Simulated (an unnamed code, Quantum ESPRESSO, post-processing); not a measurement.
# 2H-WOS, 1 layer in a field-effect set-up, part 4 of 8

How rigid are the bands of 2H-WOS, 1 layer under field-effect doping?

Quantum ESPRESSO 7.5; plane-wave DFT, PBE, GBRV ultrasoft pseudopotentials; geometry by the unnamed code with PAW datasets.

So far. Step 3 (Ground state: neutral sheet, no gate): The run needed 17 iterations to bring the estimated error under 1e-07 Ry. Step 6 (Bands along a path: neutral sheet, no gate): Along this path the valence top lies at Γ and the conduction bottom at K.

## 7. Self-consistent run: charge -0.0323 e against a gate

gate = .true. adds a charged plate at zgate that balances tot_charge; a barrier (block_1 to block_2, block_height) keeps the electrons off it, and dipfield leaves the far side free of field. Negative tot_charge adds electrons. The total energies that the log prints beside a gate are not used here.

Input file g1.in:

```
&control
  prefix = 'g1'
  outdir = './out'
  pseudo_dir = './pseudo'
  calculation = 'scf'
  tprnfor = .true.
  tefield = .true.
  dipfield = .true.
  gate = .true.
/
&system
  ibrav = 0
  nat = 3
  ntyp = 3
  ecutwfc = 40
  ecutrho = 200
  occupations = 'smearing'
  smearing = 'fd'
  degauss = 0.004
  edir = 3
  emaxpos = 0.219794
  eopreg = 0.01
  eamp = 0.0
  zgate = 0.231794
  block = .true.
  block_1 = 0.151865
  block_2 = 0.311723
  block_height = 2.0
  tot_charge = -0.0323
  nbnd = 19
/
&electrons
  conv_thr = 1e-07
  mixing_beta = 0.4
  electron_maxstep = 120
  mixing_mode = 'local-TF'
  startingpot = 'file'
/
ATOMIC_SPECIES
  S   32.0600  s_pbe_v1.4.uspp.F.UPF
  W   183.8400  w_pbe_v1.2.uspp.F.UPF
  O   15.9990  o_pbe_v1.2.uspp.F.UPF
CELL_PARAMETERS angstrom
  3.00619762851714 -0.00000000000000 -0.00000000000000
  -1.50309881425857 2.60344351509238 -0.00000000000000
  -0.00000000000000 -0.00000000000000 25.02220385800000
ATOMIC_POSITIONS crystal
  S   0.333333333333 0.666666666667 0.444933858339
  W   -0.000000000000 -0.000000000000 0.510260099771
  O   0.333333333333 0.666666666667 0.556837826090
K_POINTS automatic
  12 12 1 0 0 0
```

Launch:

```
> cp -r out/g0.save out/g1.save
> OMP_NUM_THREADS=1 mpirun -n 4 pw.x -nk 4 -in g1.in > g1.out
```

The log of the run:

```text
[banner, memory and clock lines left out]
Program PWSCF v.7.5 starts
[citation notice left out]

[...]
Message from routine setup:
[...]
bravais-lattice index     =            0
     lattice parameter (alat)  =       5.6809  a.u.
     unit-cell volume          =    1321.5629 (a.u.)^3
     number of atoms/cell      =            3
     number of atomic types    =            3
     number of electrons       =        26.03
     number of Kohn-Sham states=           19
     kinetic-energy cutoff     =      40.0000  Ry
     charge density cutoff     =     200.0000  Ry
     scf convergence threshold =      1.0E-07
     mixing beta               =       0.4000
     number of iterations used =            8  local-TF  mixing
     Exchange-correlation= SLA  PW   PBE  PBE
                           (   1   4   3   4   0   0   0)

[...]
PseudoPot. # 1 for S  read from file:
     ./pseudo/s_pbe_v1.4.uspp.F.UPF
     Pseudo is Ultrasoft + core correction, Zval =  6.0
     Generated by new atomic code, or converted to UPF format
     Using radial grid of  907 points,  6 beta functions with:
                l(1) =   0
                l(2) =   0
                l(3) =   1
                l(4) =   1
                l(5) =   2
                l(6) =   2
     Q(r) pseudized with  8 coefficients,  rinner =    1.300   1.300   1.300
                                                       1.300   1.300

     PseudoPot. # 2 for W  read from file:
     ./pseudo/w_pbe_v1.2.uspp.F.UPF
     Pseudo is Ultrasoft + core correction, Zval = 14.0
     Generated by new atomic code, or converted to UPF format
     Using radial grid of  923 points,  8 beta functions with:
                l(1) =   0
                l(2) =   0
                l(3) =   0
                l(4) =   1
                l(5) =   1
                l(6) =   2
                l(7) =   2
                l(8) =   3
     Q(r) pseudized with  6 coefficients,  rinner =    1.350   1.350   1.350
                                                       1.350   1.350   1.350
                                                       1.350

     PseudoPot. # 3 for O  read from file:
     ./pseudo/o_pbe_v1.2.uspp.F.UPF
     Pseudo is Ultrasoft + core correction, Zval =  6.0
     Generated by new atomic code, or converted to UPF format
     Using radial grid of  737 points,  5 beta functions with:
                l(1) =   0
                l(2) =   0
                l(3) =   1
                l(4) =   1
                l(5) =   2
     Q(r) pseudized with  8 coefficients,  rinner =    0.900   0.900   0.900
                                                       0.900   0.900

     atomic species   valence    mass     pseudopotential
     S                 6.00    32.06000     S ( 1.00)
     W                14.00   183.84000     W ( 1.00)
     O                 6.00    15.99900     O ( 1.00)

      6 Sym. Ops. (no inversion) found

                                    s                        frac. trans.

      isym =  1     identity

 cryst.   s( 1) = (     1          0          0      )
                  (     0          1          0      )
                  (     0          0          1      )

 cart.    s( 1) = (  1.0000000  0.0000000  0.0000000 )
                  (  0.0000000  1.0000000  0.0000000 )
                  (  0.0000000  0.0000000  1.0000000 )

      isym =  2     120 deg rotation - cryst. axis [0,0,1]

 cryst.   s( 2) = (     0          1          0      )
                  (    -1         -1          0      )
                  (     0          0          1      )

 cart.    s( 2) = ( -0.5000000 -0.8660254  0.0000000 )
                  (  0.8660254 -0.5000000  0.0000000 )
                  (  0.0000000  0.0000000  1.0000000 )

      isym =  3     120 deg rotation - cryst. axis [0,0,-1]

 cryst.   s( 3) = (    -1         -1          0      )
                  (     1          0          0      )
                  (     0          0          1      )

 cart.    s( 3) = ( -0.5000000  0.8660254  0.0000000 )
                  ( -0.8660254 -0.5000000  0.0000000 )
                  (  0.0000000  0.0000000  1.0000000 )

      isym =  4     inv. 180 deg rotation - cart. axis [1,0,0]

 cryst.   s( 4) = (    -1          0          0      )
                  (     1          1          0      )
                  (     0          0          1      )

 cart.    s( 4) = ( -1.0000000  0.0000000  0.0000000 )
                  (  0.0000000  1.0000000  0.0000000 )
                  (  0.0000000  0.0000000  1.0000000 )

      isym =  5     inv. 180 deg rotation - cryst. axis [0,1,0]

 cryst.   s( 5) = (     1          1          0      )
                  (     0         -1          0      )
                  (     0          0          1      )

 cart.    s( 5) = (  0.5000000  0.8660254  0.0000000 )
                  (  0.8660254 -0.5000000  0.0000000 )
                  (  0.0000000  0.0000000  1.0000000 )

      isym =  6     inv. 180 deg rotation - cryst. axis [1,1,0]

 cryst.   s( 6) = (     0         -1          0      )
                  (    -1          0          0      )
                  (     0          0          1      )

 cart.    s( 6) = (  0.5000000 -0.8660254  0.0000000 )
                  ( -0.8660254 -0.5000000  0.0000000 )
                  (  0.0000000  0.0000000  1.0000000 )

[...]
number of k points=    19  Fermi-Dirac smearing, width (Ry)=  0.0040
[...]
Dense  grid:    63015 G-vectors     FFT dimensions: (  25,  25, 216)

     Smooth grid:    45359 G-vectors     FFT dimensions: (  24,  24, 192)

[...]
Dipole               -0.3608 Ry au,         -0.9171 Debye
[...]
total energy              =    -218.64599546 Ry
     estimated scf accuracy    <       0.00022733 Ry

     iteration #  6     ecut=    40.00 Ry     beta= 0.40
[...]
[...]
------------------
[...]
negative rho (up, down):  7.170E-02 0.000E+00

[...]
Dipole               -0.3469 Ry au,         -0.8817 Debye
[...]
total energy              =    -218.64595175 Ry
     estimated scf accuracy    <       0.00011761 Ry

[...]
iteration # 12     ecut=    40.00 Ry     beta= 0.40
[...]
[...]
------------------
[...]
negative rho (up, down):  6.846E-02 0.000E+00

[...]
Dipole               -0.3985 Ry au,         -1.0128 Debye
[...]
total energy              =    -218.64582548 Ry
     estimated scf accuracy    <       0.00000116 Ry

     iteration # 13     ecut=    40.00 Ry     beta= 0.40
[...]
[...]
------------------
[...]
negative rho (up, down):  6.844E-02 0.000E+00

[...]
Dipole               -0.3985 Ry au,         -1.0129 Debye
[...]
total energy              =    -218.64582530 Ry
     estimated scf accuracy    <       0.00000040 Ry

     iteration # 14     ecut=    40.00 Ry     beta= 0.40
[...]
[...]
------------------
[...]
negative rho (up, down):  6.841E-02 0.000E+00

[...]
Dipole               -0.3986 Ry au,         -1.0132 Debye
[...]
total energy              =    -218.64582531 Ry
     estimated scf accuracy    <       0.00000016 Ry

     iteration # 15     ecut=    40.00 Ry     beta= 0.40
[...]
[...]
------------------
[...]
negative rho (up, down):  6.839E-02 0.000E+00

[...]
Dipole               -0.3991 Ry au,         -1.0143 Debye
[...]
End of self-consistent calculation

          k = 0.0000 0.0000 0.0000 (  5651 PWs)   bands (ev):

   -76.6140 -40.9059 -40.5616 -40.5616 -21.1388 -16.8323  -9.1153  -6.8601
    -6.8601  -5.2667  -3.9265  -3.9265  -1.6992   0.6538   0.6538   1.1420
     1.1420   2.0492   3.5311

     occupation numbers
     1.0000   1.0000   1.0000   1.0000   1.0000   1.0000   1.0000   1.0000
     1.0000   1.0000   1.0000   1.0000   1.0000   0.0000   0.0000   0.0000
     0.0000   0.0000   0.0000

          k = 0.0000 0.0962 0.0000 (  5638 PWs)   bands (ev):

   -76.6115 -40.8979 -40.6040 -40.5708 -21.0872 -16.7552  -8.9775  -7.0579
    -6.7941  -5.2496  -4.1825  -4.0374  -1.8233   0.5281   0.6525   0.9524
     1.2954   2.4800   3.7624

     occupation numbers
     1.0000   1.0000   1.0000   1.0000   1.0000   1.0000   1.0000   1.0000
     1.0000   1.0000   1.0000   1.0000   1.0000   0.0000   0.0000   0.0000
     0.0000   0.0000   0.0000

[...]
the Fermi energy is    -0.0945 ev

!    total energy              =    -218.64582534 Ry
     estimated scf accuracy    <       0.00000004 Ry
     smearing contrib. (-TS)   =      -0.00034046 Ry
     internal energy E=F+TS    =    -218.64548488 Ry

     The total energy is F=E-TS. E is the sum of the following terms:
     one-electron contribution =   -1772.30746159 Ry
     hartree contribution      =     885.97567813 Ry
     xc contribution           =     -57.01109566 Ry
     ewald contribution        =     728.21880166 Ry
     electric field correction =       0.00151426 Ry
     gate field correction     =      -3.52292166 Ry

     convergence has been achieved in  15 iterations

     negative rho (up, down):  6.839E-02 0.000E+00

     Forces acting on atoms (cartesian axes, Ry/au):

     atom    1 type  1   force =     0.00000000    0.00000000   -0.00133808
     atom    2 type  2   force =     0.00000000    0.00000000   -0.00156605
     atom    3 type  3   force =     0.00000000    0.00000000    0.00290414
     The non-local contrib.  to forces
     atom    1 type  1   force =     0.00000000   -0.00000000    0.22787212
     atom    2 type  2   force =     0.00000000    0.00000000   -0.02495473
     atom    3 type  3   force =     0.00000000    0.00000000   -1.30771896
     The ionic contribution  to forces
     atom    1 type  1   force =     0.00000000   -0.00000000  -43.51540082
     atom    2 type  2   force =    -0.00000000    0.00000000    2.14437096
     atom    3 type  3   force =     0.00000000   -0.00000000   41.37102987
     The local contribution  to forces
     atom    1 type  1   force =     0.00000000   -0.00000000   43.20166151
     atom    2 type  2   force =    -0.00000000    0.00000000   -2.32268937
     atom    3 type  3   force =     0.00000000   -0.00000000  -40.14333919
     The core correction contribution to forces
     atom    1 type  1   force =    -0.00000000    0.00000000   -0.01071906
     atom    2 type  2   force =    -0.00000000    0.00000000    0.00639596
     atom    3 type  3   force =     0.00000000   -0.00000000    0.00745394
     The Hubbard contrib.    to forces
     atom    1 type  1   force =     0.00000000    0.00000000    0.00000000
     atom    2 type  2   force =     0.00000000    0.00000000    0.00000000
     atom    3 type  3   force =     0.00000000    0.00000000    0.00000000
     The SCF correction term to forces
     atom    1 type  1   force =     0.00000000   -0.00000000   -0.00024190
     atom    2 type  2   force =     0.00000002    0.00000003   -0.00098374
     atom    3 type  3   force =     0.00000000   -0.00000001   -0.00050974

     Gate contribution to forces:
     atom    1 type  1   force =     0.00000000    0.00000000    0.04999199
     atom    2 type  2   force =     0.00000000    0.00000000    0.09008390
     atom    3 type  3   force =     0.00000000    0.00000000    0.03049014

     Total force =     0.003560     Total SCF correction =     0.001134
     SCF correction compared to forces is large: reduce conv_thr to get better values

[...]
```

Numbers from this step:

| Item | Value |
| --- | --- |
| Fermi energy | -0.0945 eV |

The run needed 15 iterations to bring the estimated error under 1e-07 Ry.

## 8. Density by pp.x

Input file g1.rho.in:

```
&inputpp
  prefix = 'g1'
  outdir = './out'
  filplot = 'g1.rho.dat'
  plot_num = 0
/
```

Launch:

```
> OMP_NUM_THREADS=1 mpirun -n 4 pp.x -in g1.rho.in > g1.rho.out
```

Numbers from this step:

| Quantity | Value |
| --- | --- |
| electrons by integration | 26.03 e |

The density integrates to 26.032 electrons, as the 26.03 of the input ask.

## 9. Potential by pp.x

The potential should show the barrier, the kink at the plate, the step of the dipole correction and a flat far side.

Input file g1.pot.in:

```
&inputpp
  prefix = 'g1'
  outdir = './out'
  filplot = 'g1.pot.dat'
  plot_num = 11
/
```

Launch:

```
> OMP_NUM_THREADS=1 mpirun -n 4 pp.x -in g1.pot.in > g1.pot.out
```

The log of the run:

```text
[banner, memory and clock lines left out]
Program POST-PROC v.7.5 starts
[citation notice left out]

[...]
./out/g1.save/

[...]
negative rho (up, down):  6.839E-02 0.000E+00

     Adding external electric field

     Computed dipole along edir(3) :
        Dipole               -0.3991 Ry au,         -1.0143 Debye
        Dipole field         -0.0038 Ry au,

        Potential amp.        0.3553 Ry
        Total length         46.8123 bohr

     Calling punch_plot, plot_num =  11

     Adding external electric field

     Computed dipole along edir(3) :
        Dipole               -0.3991 Ry au,         -1.0143 Debye
        Dipole field         -0.0038 Ry au,

        Potential amp.        0.3553 Ry
        Total length         46.8123 bohr

     Writing data to file  g1.pot.dat
     Message from routine chdens:
     namelist plot not found or invalid, exiting
```

Electrostatic potential energy of an electron, with the sawtooth; zero at the Fermi level. The potential energy, planar mean by z:

| z (Å) | potential energy, planar mean (eV) |
| --- | --- |
| 0 | 4.85 |
| 1 | 4.85 |
| 2 | 4.85 |
| 3 | 4.85 |
| 4 | 26.3 |
| 5 | 32.1 |
| 6 | 27.3 |
| 7 | 28.1 |
| 8 | 1.60 |
| 9 | 2.28 |
| 10 | 1.35 |
| 11 | -16.9 |
| 12 | -9.41 |
| 13 | -15.5 |
| 14 | -9.60 |
| 15 | 4.33 |
| 16 | 4.83 |
| 17 | 4.84 |
| 18 | 4.85 |
| 19 | 4.85 |
| 20 | 4.85 |
| 21 | 4.85 |
| 22 | 4.85 |
| 23 | 4.85 |
| 24 | 4.85 |

## 10. Induced charge

The planar mean oscillates, so the rows of the table below give means over windows of 1 Å about each position, cut where the curve ends. Its maxima inside the range that stand out by 2 % of the span (Å: e/Å³): 10.2: 0.00280, 12.7: 0.00129, 13.9: 1.9e-4. Its minima: 12.0: -5.2e-4, 13.2: -4.7e-4.

Table of planar mean by z; means over each step:

z (Å), planar mean (e/Å³) and a bar from the least value:
```
        5    0.00000 ###
        6    0.00000 ###
        7   -0.00001 ###
        8    0.00004 ###
        9    0.00068 ###########
       10    0.00236 ##############################
       11    0.00099 ##############
       12   -0.00026 
       13    0.00029 ######
       14    0.00006 ####
       15   -0.00002 ###
       16    0.00000 ###
       17    0.00000 ###
```

Table of running integral, electrons below z by z:

z (Å), running integral, electrons below z (e/Å²) and a bar from the least value:
```
        6    0.00000 
        7    0.00000 
        8   -0.00002 
        9    0.00024 ##
       10    0.00194 ##############
       11    0.00372 ###########################
       12    0.00396 ############################
       13    0.00420 ##############################
       14    0.00416 ##############################
       15    0.00413 #############################
       16    0.00413 #############################
       17    0.00413 #############################
       18    0.00413 #############################
       19    0.00413 #############################
       20    0.00413 #############################
       21    0.00413 #############################
       22    0.00413 #############################
       23    0.00413 #############################
       24    0.00413 #############################
```

[end of part 4 of 8]

[Logs are printed without paths, hosts, clocks, repeated set-up lines and the standing remarks that a program may print on its own settings, such as how far it seeks lower states.]

[Hosts, paths, dates, database ids (printed as entryN), source tags and the programs' standing remarks are cut or masked in the printed files.]

[Maps of the electrostatic potential energy from the unnamed code leave out the sawtooth potential of an applied field or a dipole correction, so their vacuum need not be flat; planar profiles and work functions include it.]
